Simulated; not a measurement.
**Simulated STM of Ir(100)-p(2x2)-S, hollow site**

Aim: Tersoff-Hamann images and vacuum spectra of Ir(100)-p(2x2)-S, hollow site.

Main program and level: unnamed code; plane-wave DFT, PBEsol, built-in PAW, in the first sound run; inputs show where later runs differ.

## 1. The starting structure

The cell holds 17 atoms: 16 Ir and 1 S. Cell: a = 5.431 Å, b = 5.431 Å, c = 24.375 Å, α = 90.0°, β = 90.0°, γ = 90.0°. Vacuum lies along c.

## 2. Relaxing the slab

The structure is relaxed first, because levels and dipoles at a surface follow the positions of the outer atoms.

Contents of input.yaml:

```yaml
crystal:
  lattice:
    - [5.4305800795, 0.0, 0.0]
    - [0.0, 5.4305800795, 0.0]
    - [0.0, 0.0, 24.3747024494]
  atoms:
    - { symbol: Ir, position: [0.25, 0.25, 0.3487222056] }
    - { symbol: Ir, position: [0.25, 0.75, 0.3487222056] }
    - { symbol: Ir, position: [0.75, 0.25, 0.3487222056] }
    - { symbol: Ir, position: [0.75, 0.75, 0.3487222056] }
    - { symbol: Ir, position: [0.0, 0.0, 0.427492398] }
    - { symbol: Ir, position: [0.0, 0.5, 0.427492398] }
    - { symbol: Ir, position: [0.5, 0.0, 0.427492398] }
    - { symbol: Ir, position: [0.5, 0.5, 0.427492398] }
    - { symbol: Ir, position: [0.25, 0.25, 0.5062625903] }
    - { symbol: Ir, position: [0.25, 0.75, 0.5062625903] }
    - { symbol: Ir, position: [0.75, 0.25, 0.5062625903] }
    - { symbol: Ir, position: [0.75, 0.75, 0.5062625903] }
    - { symbol: Ir, position: [0.0, 0.0, 0.5850327826] }
    - { symbol: Ir, position: [0.0, 0.5, 0.5850327826] }
    - { symbol: Ir, position: [0.5, 0.0, 0.5850327826] }
    - { symbol: Ir, position: [0.5, 0.5, 0.5850327826] }
    - { symbol: S, position: [0.25, 0.25, 0.6512777944] }
kpoints:
  mp_grid: { grid: [5, 5, 1] }
hamiltonian:
  xc: pbesol
scf:
  occupations: { method: fermi_dirac, width: 0.1 }
  convergence: { dr2_threshold: 1.0e-08 }
efield:
  axis: 3
  dipole_correction: true
  ramp_position: 0.97
  ramp_width: 0.06
relax:
  f_tol: 0.015
  max_steps: 90
  constraints: [{ sites: [0, 1, 2, 3, 4, 5, 6, 7] }]
output:
  write_potential: true
  write_density: true
  volumetric_format: npy
```

Command:

```
$ dft run input.yaml --threads 4 --pin off --max-ram 6144MiB --backend cpu --events-out ev --progress --plain --runs-dir out
```

Numbers of over 12 decimals in the logs are rounded to 6 here.

Output:

```text
Engine: dft, aarch64-unknown-linux-gnu
Pseudopotentials: kind: paw
Pseudopotential: Ir, paw, valence charge 17, recommended cutoff 420 eV (normal), Ir.paw
Pseudopotential: S, paw, valence charge 6, recommended cutoff 420 eV (normal), S.paw
Functional definition: PBEsol
  exchange = pbesol_x
  correlation = pbesol_c
Crystal: 17 atoms, lattice volume = 718.839 Å³
Basis set: ecut = 420 eV, 13997 PW (Γ), exchange–correlation on 80×80×360 points (8 copies of the dense FFT grid, shifted against one another)
Bands: 167, of which v1, the nominal top of the filled ones, is band 139 counted from 1 (138 counted from 0)
Symmetry: 8 space group operations
Space group: P4mm (ITA 99), of the structure as read, at distance tolerance 9.0e-5 Å
k-points: 6 of 25
Non-local potential: Ir, projectors of the file, l = 0: 3, l = 1: 2, l = 2: 2, l = 3: 1
Non-local potential: S, projectors of the file, l = 0: 2, l = 1: 2, l = 2: 2
PAW form: soft (Blöchl's): semilocal exchange-correlation on the pseudo side does not see the compensation charge
PAW frozen core: Ir, regenerated for the run's functional, and the local potential with it (the file was generated under x = pbe(κ = 0.804, μ = 0.219515), c = pbe(β = 0.066725))
PAW frozen core: S, regenerated for the run's functional, and the local potential with it (the file was generated under x = pbe(κ = 0.804, μ = 0.219515), c = pbe(β = 0.066725))
PAW one-centre angular grid: Ir, 590 points (default); XC on 64 Gauss nodes
PAW one-centre angular grid: S, 110 points (default); XC on 64 Gauss nodes
Initial density: superposition of atomic densities (neutral atoms: chi_scale 0, normalization atom), corrected by the library's trained network
Initial wavefunctions: pseudopotential atomic-orbital guess
Functional: x = pbesol(κ = 0.804, μ = 0.123457), c = pbesol(β = 0.046)
SCF iter   1: F=—  HF=-189660.173720 eV  |F-HF|=—  |Δ(HF+E_count)|=         —  Δρ=7.70e-3  dr2=2.24e0  ethr=1.77e-3  p=0.089 e·Å  D=2.25e-2 V/Å  ΔV_dip=-0.55 eV  dr2_dipole=4.89e-2  V_vac-E_F(+/−)=4.78/5.33 eV  ⟨swp⟩=8.0  Hψ=4383  notcnv=0  defer=18
efield: sawtooth ramp at fractional position 0.9700 (set: `efield.ramp_position`, or a place that a band, a saddle search or an elastic batch's reference lends), width 0.0600; the density the first Hamiltonian is built on has a dipole p = 0.089 e·Å; the dipole correction subtracts the counter field D = 2.25e-2 V/Å, which shifts the + side's vacuum level by -0.55 eV against the − side's; the planar-averaged density in the ramp window peaks in size at 6.4e-6 e/Å³
preconditioner: auto → LDOS  [metal: Δε(μ)=0.035 eV  Ē_g=6.103 eV  σ=0.100 eV  W_gap=0.09  n_scr=142 (ndim 8)  ℏωp=17.0 eV  f_vac=0.596  D(μ)=20.24/eV (n_scr^D=128)  β→1.0]
SCF iter   2: F=—  HF=-189660.074858 eV  |F-HF|=—  |Δ(HF+E_count)|=   9.89e-2  Δρ=3.54e-3  dr2=1.19e-1  ethr=8.05e-4  p=0.056 e·Å  D=1.42e-2 V/Å  ΔV_dip=-0.35 eV  dr2_dipole=8.80e-4  V_vac-E_F(+/−)=5.29/5.63 eV  ⟨swp⟩=2.7  Hψ=1575  notcnv=0  defer=26
SCF iter   3: F=—  HF=-189660.063404 eV  |F-HF|=—  |Δ(HF+E_count)|=   1.15e-2  Δρ=1.60e-3  dr2=5.22e-2  ethr=4.29e-5  p=0.058 e·Å  D=1.45e-2 V/Å  ΔV_dip=-0.35 eV  dr2_dipole=4.22e-4  V_vac-E_F(+/−)=5.24/5.60 eV  ⟨swp⟩=3.2  Hψ=2167  notcnv=0  defer=26
SCF iter   4: F=—  HF=-189660.054855 eV  |F-HF|=—  |Δ(HF+E_count)|=   8.55e-3  Δρ=7.61e-4  dr2=7.27e-3  ethr=1.88e-5  p=0.060 e·Å  D=1.52e-2 V/Å  ΔV_dip=-0.37 eV  dr2_dipole=7.67e-5  V_vac-E_F(+/−)=5.27/5.64 eV  ⟨swp⟩=2.0  Hψ=1417  notcnv=0  defer=26
SCF iter   5: F=—  HF=-189660.053459 eV  |F-HF|=—  |Δ(HF+E_count)|=   1.40e-3  Δρ=1.72e-4  dr2=6.71e-4  ethr=2.62e-6  p=0.061 e·Å  D=1.55e-2 V/Å  ΔV_dip=-0.38 eV  dr2_dipole=5.07e-6  V_vac-E_F(+/−)=5.28/5.66 eV  ⟨swp⟩=2.0  Hψ=1438  notcnv=0  defer=26
SCF iter   6: F=—  HF=-189660.053402 eV  |F-HF|=—  |Δ(HF+E_count)|=   5.70e-5  Δρ=6.13e-5  dr2=8.25e-5  ethr=2.41e-7  p=0.063 e·Å  D=1.58e-2 V/Å  ΔV_dip=-0.38 eV  dr2_dipole=2.23e-7  V_vac-E_F(+/−)=5.29/5.67 eV  ⟨swp⟩=3.2  Hψ=2247  notcnv=0  defer=26
SCF iter   7: F=—  HF=-189660.053405 eV  |F-HF|=—  |Δ(HF+E_count)|=   3.05e-6  Δρ=2.38e-5  dr2=6.40e-6  ethr=2.97e-8  p=0.063 e·Å  D=1.60e-2 V/Å  ΔV_dip=-0.39 eV  dr2_dipole=1.66e-8  V_vac-E_F(+/−)=5.29/5.68 eV  ⟨swp⟩=2.0  Hψ=1418  notcnv=0  defer=26
SCF iter   8: F=—  HF=-189660.053598 eV  |F-HF|=—  |Δ(HF+E_count)|=   1.92e-4  Δρ=8.65e-6  dr2=8.83e-7  ethr=2.30e-9  p=0.064 e·Å  D=1.61e-2 V/Å  ΔV_dip=-0.39 eV  dr2_dipole=3.44e-9  V_vac-E_F(+/−)=5.29/5.68 eV  ⟨swp⟩=3.2  Hψ=1868  notcnv=0  defer=26
SCF iter   9: F=—  HF=-189660.053599 eV  |F-HF|=—  |Δ(HF+E_count)|=   1.36e-6  Δρ=2.63e-6  dr2=5.02e-8  ethr=3.18e-10  p=0.064 e·Å  D=1.61e-2 V/Å  ΔV_dip=-0.39 eV  dr2_dipole=1.68e-10  V_vac-E_F(+/−)=5.29/5.68 eV  ⟨swp⟩=2.3  Hψ=1534  notcnv=0  defer=26
SCF iter  10: F=—  HF=-189660.053599 eV  |F-HF|=—  |Δ(HF+E_count)|=   2.57e-7  Δρ=1.10e-6  dr2=1.13e-8  ethr=3.60e-12  p=0.064 e·Å  D=1.61e-2 V/Å  ΔV_dip=-0.39 eV  dr2_dipole=1.43e-12  V_vac-E_F(+/−)=5.29/5.68 eV  ⟨swp⟩=10.8  Hψ=7449  notcnv=0
SCF iter  11: F=-189660.053600 eV  HF=-189660.053600 eV  |F-HF|=8.24e-9  |Δ(HF+E_count)|=   8.24e-8  Δρ=4.05e-7  dr2=1.76e-9  ethr=3.60e-12  p=0.064 e·Å  D=1.61e-2 V/Å  ΔV_dip=-0.39 eV  dr2_dipole=6.64e-11  V_vac-E_F(+/−)=5.29/5.68 eV  ⟨swp⟩=10.0  Hψ=6707  notcnv=0
SCF 1 converged in 11 iterations: F = -189660.053600 eV  dr2 = 1.76e-9
  greatest PAW one-centre occupation: 1.000 electrons in one spin orbital (limit 2), on the Ir atom at site 10 (counted from 0), in its partial waves of l = 0
relax step   1: F+E_penalty+E_count = -189660.05359953 eV  Δ(F+E_penalty+E_count) = +0.000e0 eV  max|allowed force component| = 2.391e0 eV/Å  Δτ_max = 0.0000 Å  (11 SCF iters, accepted)
Initial density: handed on by an earlier stage of this run
Initial wavefunctions: those handed on with the density
iter 1 solved again at ethr=8.29e-5 eV; its pass at ethr=3.10e-3 eV (dr2=2.30e-1 eV) is discarded
SCF iter   1: F=—  HF=-189660.385074 eV  |F-HF|=—  |Δ(HF+E_count)|=         —  Δρ=4.13e-3  dr2=2.25e-1  ethr=8.29e-5  p=0.064 e·Å  D=1.61e-2 V/Å  ΔV_dip=-0.39 eV  dr2_dipole=5.20e-2  V_vac-E_F(+/−)=5.28/5.67 eV  ⟨swp⟩=2.0  Hψ=3677  notcnv=0  defer=28
[...]
relax step   3: F+E_penalty+E_count = -189660.42697152 eV  Δ(F+E_penalty+E_count) = -5.865e-2 eV  max|allowed force component| = 3.133e-1 eV/Å  Δτ_max = 0.0688 Å  (9 SCF iters, accepted)
[...]
relax step   4: F+E_penalty+E_count = -189660.43720611 eV  Δ(F+E_penalty+E_count) = -1.023e-2 eV  max|allowed force component| = 6.490e-2 eV/Å  Δτ_max = 0.0196 Å  (8 SCF iters, accepted)
[...]
relax step   5: F+E_penalty+E_count = -189660.43786277 eV  Δ(F+E_penalty+E_count) = -6.567e-4 eV  max|allowed force component| = 3.592e-2 eV/Å  Δτ_max = 0.0112 Å  (7 SCF iters, accepted)
SCF iter   1: F=—  HF=-189660.437773 eV  |F-HF|=—  |Δ(HF+E_count)|=         —  Δρ=9.26e-5  dr2=5.03e-5  ethr=2.40e-7  p=0.057 e·Å  D=1.44e-2 V/Å  ΔV_dip=-0.35 eV  dr2_dipole=2.75e-6  V_vac-E_F(+/−)=5.31/5.66 eV  ⟨swp⟩=3.0  Hψ=2096  notcnv=0  defer=31
efield: sawtooth ramp at fractional position 0.9700 (set: `efield.ramp_position`, or a place that a band, a saddle search or an elastic batch's reference lends), width 0.0600; the density the first Hamiltonian is built on has a dipole p = 0.057 e·Å; the dipole correction subtracts the counter field D = 1.44e-2 V/Å, which shifts the + side's vacuum level by -0.35 eV against the − side's; the planar-averaged density in the ramp window peaks in size at 3.1e-6 e/Å³
preconditioner: auto → LDOS  [metal: Δε(μ)=0.023 eV  Ē_g=6.301 eV  σ=0.100 eV  W_gap=0.06  n_scr=142 (ndim 8)  ℏωp=17.0 eV  f_vac=0.602  D(μ)=20.00/eV (n_scr^D=120)  β→1.0]
SCF iter   2: F=—  HF=-189660.437815 eV  |F-HF|=—  |Δ(HF+E_count)|=   4.22e-5  Δρ=4.02e-5  dr2=2.45e-5  ethr=1.81e-8  p=0.058 e·Å  D=1.45e-2 V/Å  ΔV_dip=-0.35 eV  dr2_dipole=1.14e-8  V_vac-E_F(+/−)=5.30/5.66 eV  ⟨swp⟩=2.5  Hψ=1941  notcnv=0  defer=31
SCF iter   3: F=—  HF=-189660.437797 eV  |F-HF|=—  |Δ(HF+E_count)|=   1.80e-5  Δρ=1.71e-5  dr2=6.75e-6  ethr=8.80e-9  p=0.057 e·Å  D=1.45e-2 V/Å  ΔV_dip=-0.35 eV  dr2_dipole=1.82e-7  V_vac-E_F(+/−)=5.30/5.66 eV  ⟨swp⟩=3.0  Hψ=1933  notcnv=0  defer=31
SCF iter   4: F=—  HF=-189660.437971 eV  |F-HF|=—  |Δ(HF+E_count)|=   1.74e-4  Δρ=5.62e-6  dr2=6.18e-7  ethr=2.43e-9  p=0.058 e·Å  D=1.45e-2 V/Å  ΔV_dip=-0.35 eV  dr2_dipole=4.80e-8  V_vac-E_F(+/−)=5.30/5.66 eV  ⟨swp⟩=2.3  Hψ=1462  notcnv=0  defer=31
SCF iter   5: F=—  HF=-189660.437970 eV  |F-HF|=—  |Δ(HF+E_count)|=   7.25e-8  Δρ=1.35e-6  dr2=5.13e-8  ethr=2.22e-10  p=0.058 e·Å  D=1.45e-2 V/Å  ΔV_dip=-0.35 eV  dr2_dipole=5.02e-9  V_vac-E_F(+/−)=5.30/5.66 eV  ⟨swp⟩=2.2  Hψ=1490  notcnv=0  defer=31
SCF iter   6: F=-189660.437971 eV  HF=-189660.437971 eV  |F-HF|=8.59e-9  |Δ(HF+E_count)|=   2.22e-8  Δρ=4.27e-7  dr2=2.81e-9  ethr=3.60e-12  p=0.058 e·Å  D=1.45e-2 V/Å  ΔV_dip=-0.35 eV  dr2_dipole=4.71e-10  V_vac-E_F(+/−)=5.30/5.66 eV  ⟨swp⟩=10.5  Hψ=7349  notcnv=0
SCF 6 converged in 6 iterations: F = -189660.437971 eV  dr2 = 2.81e-9
relax step   6: F+E_penalty+E_count = -189660.43797052 eV  Δ(F+E_penalty+E_count) = -1.078e-4 eV  max|allowed force component| = 2.262e-3 eV/Å  Δτ_max = 0.0045 Å  (6 SCF iters, accepted)
NSCF: frozen V_eff on 6 k-points
the band table was solved once a step of the walk had ended and its energy, with any forces and stress, was formed, with the checks that follow a solve (4699 applications of the Hamiltonian). They found nothing against the state; the energy, forces and stress were not computed again (output.eigenvalues in the input reference)
WARN: The output density's exchange-correlation potential varies sharply where the density is thin. Do not read a vacuum level from v_tot or v_xc, or from such a field of the output density. On a cell that repeats whose density bears no net charge and no dipole along the vacuum's axis use v_es (v_loc + v_h of the components); under efield.dipole_correction with no amplitude use v_es + v_field, which holds any externa [...]
SCF converged after 6 iterations
Free energy (F): -189660.437971 eV
Harris-Foulkes:  -189660.437971 eV  (|F-HF|=8.59e-9)
Internal energy: -189659.778569 eV  (E = F + TS)
E sigma→0 (E₀):  -189660.108270 eV
Entropy (-TS):   -0.659402 eV (-38.788 meV/atom)
Fermi energy:    4.605114 eV
Dipole field:    D = 0.014471 V/Å  (p = 0.057488 e·Å, saw-weighted, corrected)
Work function:   Φ+ = 5.3043 eV   Φ− = 5.6570 eV
Levels:          The Fermi level and band energies are counted from a zero that moves with the ramp; work functions are not
--- Per-component energies (eV) ---
  E_band       = -6997.312940
  E_kinetic    = 10057.477528
  E_local      = -468630.562435  (includes V_loc(G=0)·N_el)
  E_nonlocal   = 1249.280267
  E_hartree    = 229471.101484
  E_xc         = -4342.889800
  E_vxc        = -4859.489547  (∫ρ·V_xc dr)
  E_paw        = -146004.914042  (= ΣΔE_a)
  E_vpaw       = -3759.184841  (= ΣTr[D̂ρ^β])
  E_aug_tail   = 0.000861  (compensation charges beyond the density's cutoff)
  E_efield     = 0.000416  (sawtooth field / dipole correction)
  E_vefield    = 2.952103  (∫n·V_field dr)
  E_ewald      = 188536.420646
  E_core_change = 4.306506  (= ΣΔE_core)
  E_smearing   = -0.659402  (= −TS)
  E_closure    = -0.000000  (closes the sum)
  Σ components = -189660.437971   (vs F -189660.437971, Δ=0.00e0)
--- Forces (eV/Å), atoms counted from 1 ---
  atom   1  Ir     0.00000000     0.00000000     1.10474315
  atom   2  Ir     0.00000000     0.00000000     1.00591541
  atom   3  Ir     0.00000000     0.00000000     1.00591541
  atom   4  Ir     0.00000000     0.00000000     0.93837382
  atom   5  Ir     0.04084915     0.04084915    -1.01373552
  atom   6  Ir     0.04084915    -0.04084915    -1.01373552
  atom   7  Ir    -0.04084915     0.04084915    -1.01373552
  atom   8  Ir    -0.04084915    -0.04084915    -1.01373552
  atom   9  Ir    -0.00000000     0.00000000    -0.00226166
  atom  10  Ir     0.00000000     0.00000000     0.00150877
  atom  11  Ir    -0.00000000     0.00000000     0.00150877
  atom  12  Ir    -0.00000000     0.00000000    -0.00145342
  atom  13  Ir     0.00017678     0.00017678    -0.00007579
  atom  14  Ir     0.00017678    -0.00017678    -0.00007579
  atom  15  Ir    -0.00017678     0.00017678    -0.00007579
  atom  16  Ir    -0.00017678    -0.00017678    -0.00007579
  atom  17  S      0.00000000     0.00000000     0.00101568
  max |Σ_I F_I| component: 2.07e-5 eV/Å
--- Band table (eV; the first three rows and the last of 6) ---
  k-point 0: bands = [... 135 lower, 4.9658, 5.0334, 5.0334, 5.0978, 5.1536, 5.3257, 5.3346, 5.3931, ... 24 higher]
  k-point 1: bands = [... 135 lower, 4.7139, 4.7879, 4.8565, 4.8700, 4.9658, 4.9733, 5.1592, 5.1986, ... 24 higher]
  k-point 2: bands = [... 135 lower, 4.2995, 4.4342, 4.5516, 4.6247, 4.6567, 4.6658, 4.8197, 5.0738, ... 24 higher]
  k-point 5: bands = [... 135 lower, 3.6715, 3.7036, 3.8139, 3.8191, 4.2072, 4.2212, 4.3891, 4.3905, ... 24 higher]
--- Relaxed structure (6 steps of the walk, 6 accepted, 0 SCFs on fresh bases) ---
  F+E_penalty+E_count = -189660.43797052 eV   max|allowed force component| = 2.262e-3 eV/Å
  atoms:
    - { symbol: Ir, position: [0.25, 0.25, 0.3487222056] }
    - { symbol: Ir, position: [0.25, 0.750000, 0.3487222056] }
    - { symbol: Ir, position: [0.750000, 0.25, 0.3487222056] }
    - { symbol: Ir, position: [0.750000, 0.750000, 0.3487222056] }
    - { symbol: Ir, position: [0.0, 0.0, 0.427492] }
    - { symbol: Ir, position: [0.0, 0.5, 0.427492] }
    - { symbol: Ir, position: [0.5, 0.0, 0.427492] }
    - { symbol: Ir, position: [0.5, 0.5, 0.427492] }
    - { symbol: Ir, position: [0.25, 0.25, 0.504774] }
    - { symbol: Ir, position: [0.25, 0.750000, 0.506081] }
    - { symbol: Ir, position: [0.750000, 0.25, 0.506081] }
    - { symbol: Ir, position: [0.750000, 0.750000, 0.506357] }
    - { symbol: Ir, position: [-0.00123356, -0.00123356, 0.582621] }
    - { symbol: Ir, position: [-0.00123356, 0.501234, 0.582621] }
    - { symbol: Ir, position: [0.501234, -0.00123356, 0.582621] }
    - { symbol: Ir, position: [0.501234, 0.501234, 0.582621] }
    - { symbol: S, position: [0.25, 0.25, 0.639389] }
```

It took 2.6 min on 4 threads of Arm Neoverse V1, shared host; peak memory 2.6 GiB.

The steps of the relaxation:

| step | energy less that of the first step (eV) | largest force component (eV/Å) |
| --- | --- | --- |
| 1 | 0.0000 | 2.3915 |
| 2 | -0.3147 | 0.7051 |
| 3 | -0.3734 | 0.3133 |
| 4 | -0.3836 | 0.0649 |
| 5 | -0.3843 | 0.0359 |
| 6 | -0.3844 | 0.0023 |

The run keeps the 8 symmetry operations that it works with, so distortions that break them were not tested.

The atoms that moved most (Å):

| atom | dx | dy | dz | length |
| --- | --- | --- | --- | --- |
| S17 | 0.000 | 0.000 | -0.290 | 0.290 |
| Ir16 | 0.007 | 0.007 | -0.059 | 0.060 |
| Ir15 | 0.007 | -0.007 | -0.059 | 0.060 |
| Ir14 | -0.007 | 0.007 | -0.059 | 0.060 |
| Ir13 | -0.007 | -0.007 | -0.059 | 0.060 |
| Ir9 | 0.000 | 0.000 | -0.036 | 0.036 |

Numbers from this step:

- energy at zero smearing: -189660.1083 eV
- work function, upper face: 5.304 eV
- work function, lower face: 5.657 eV
- dipole along the normal: 0.05749 e·Å
- step between the vacuum levels: -0.3527 eV

The relaxation took 6 steps and lowered the energy by 0.38 eV; the largest force on the free atoms ends at 0.0023 eV/Å.

The work function of the upper face is 5.30 eV.

(Continued in part 2 of 3.)

[Logs are printed without paths, hosts, clocks, repeated set-up lines and the standing remarks that a program may print on its own settings, such as how far it seeks lower states.]

[Hosts, paths, dates, database ids (printed as entryN), source tags and the programs' standing remarks are cut or masked in the printed files.]
